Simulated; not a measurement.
Records of electronic-structure calculations.

```json
{"subject": "VSi2P4 monolayer in a perpendicular field", "lattice_ang": [[3.4306, 0.0, 0.0], [-1.7153, 2.9709, 0.0], [0.0, 0.0, 27.2842]], "atoms": [["P", 0.0, 1.0, 0.3299], ["Si", 0.3333, 0.6667, 0.368], ["P", 0.3333, 0.6667, 0.4502], ["V", 0.0, 1.0, 0.5], ["P", 0.3333, 0.6667, 0.5498], ["Si", 0.3333, 0.6667, 0.632], ["P", 0.0, 1.0, 0.6701]], "method": "plane-wave DFT, PBE-D3(BJ), built-in PAW (set soft_1); PAW set soft_1 (and 1 further level or step)", "program": "unnamed code", "settings_of_one_run": "cutoff 420 eV, 18×18×1 k-mesh, smearing width 0.02585 eV, collinear spin, 1 layers, stack VSi2P4 monolayer, PAW set soft 1, starting moments 0 0.01 -0.03 0.65 -0.03 0.01 0 μB", "cost": "4 runs, 8.6 min in all on 2 threads of Arm Neoverse V1, shared host (the runs of this entry)", "notes": "The run is spin-polarised, with a total moment of 0.84 μB a cell (absolute 1.01). The program’s warnings: xc potential rough in thin density. The outer anions sit over the metal atoms, one of several polytypes of such layers and not the lowest for every compound.", "results": {"gap_without_field": "none", "work_function_upper_face": "5.45 eV", "equivalent_conductor_thickness_atoms_held": "11.3 Å"}}
```

```json
{"subject": "2H-TiI2 monolayer in a perpendicular field", "lattice_ang": [[3.702, 0.0, 0.0], [-1.851, 3.206, 0.0], [0.0, 0.0, 21.6188]], "atoms": [["I", 0.3333, 0.6667, 0.4163], ["Ti", 0.0, 1.0, 0.5], ["I", 0.3333, 0.6667, 0.5837]], "method": "plane-wave DFT, PBE-D3(BJ), built-in PAW (set soft_1); PAW set soft_1 (and 1 further level or step)", "program": "unnamed code", "settings_of_one_run": "cutoff 420 eV, 12×12×1 k-mesh, smearing width 0.02585 eV, 1 layers, stack 2H-TiI2 monolayer, PAW set soft 1", "cost": "4 runs, 2.1 min in all on 2 threads of Arm Neoverse V1, shared host (the runs of this entry)", "notes": "The program’s warnings: xc potential rough in thin density. Semilocal functionals give gaps that are too small, and excitons are not included. Spin-orbit coupling is left out, which matters for the bands of elements this heavy.", "results": {"gap_without_field": "0.672 eV", "ionisation_energy_upper_face": "3.61 eV", "electron_affinity_upper_face": "2.94 eV", "equivalent_conductor_thickness_atoms_held": "5.95 Å"}}
```

```json
{"subject": "Ta2CF2 MXene monolayer in a perpendicular field", "lattice_ang": [[3.1824, -0.0, 0.0], [-1.5912, 2.7561, -0.0], [0.0, 0.0, 23.0015]], "atoms": [["F", 0.3333, 0.6667, 0.3913], ["Ta", 0.6667, 0.3333, 0.4524], ["C", 1.0, 1.0, 0.5], ["Ta", 0.3333, 0.6667, 0.5476], ["F", 0.6667, 0.3333, 0.6087]], "method": "plane-wave DFT, PBE-D3(BJ), built-in PAW (set soft_1); PAW set soft_1 (and 1 further level or step)", "program": "unnamed code", "settings_of_one_run": "cutoff 420 eV, 18×18×1 k-mesh, smearing width 0.02585 eV, 1 layers, stack Ta2CF2 MXene monolayer, PAW set soft 1", "cost": "4 runs, 2.2 min in all on 2 threads of Arm Neoverse V1, shared host (the runs of this entry)", "notes": "The program’s warnings: xc potential rough in thin density. The main runs have no spin polarisation; a magnetic state could lie lower and would change these results. Spin-orbit coupling is left out, which matters for the bands of elements this heavy. The MXene’s terminations sit over the metal atoms of its far layer; the site over carbon or nitrogen, which some compounds prefer, was not run.", "results": {"gap_without_field": "none", "work_function_upper_face": "3.82 eV", "equivalent_conductor_thickness_atoms_held": "5.31 Å"}}
```

[Logs are printed without paths, hosts, clocks, repeated set-up lines and the standing remarks that a program may print on its own settings, such as how far it seeks lower states.]

[Hosts, paths, dates, database ids (printed as entryN), source tags and the programs' standing remarks are cut or masked in the printed files.]

[Maps of the electrostatic potential energy from the program leave out the sawtooth potential of an applied field or a dipole correction, so their vacuum need not be flat; planar profiles and work functions include it.]
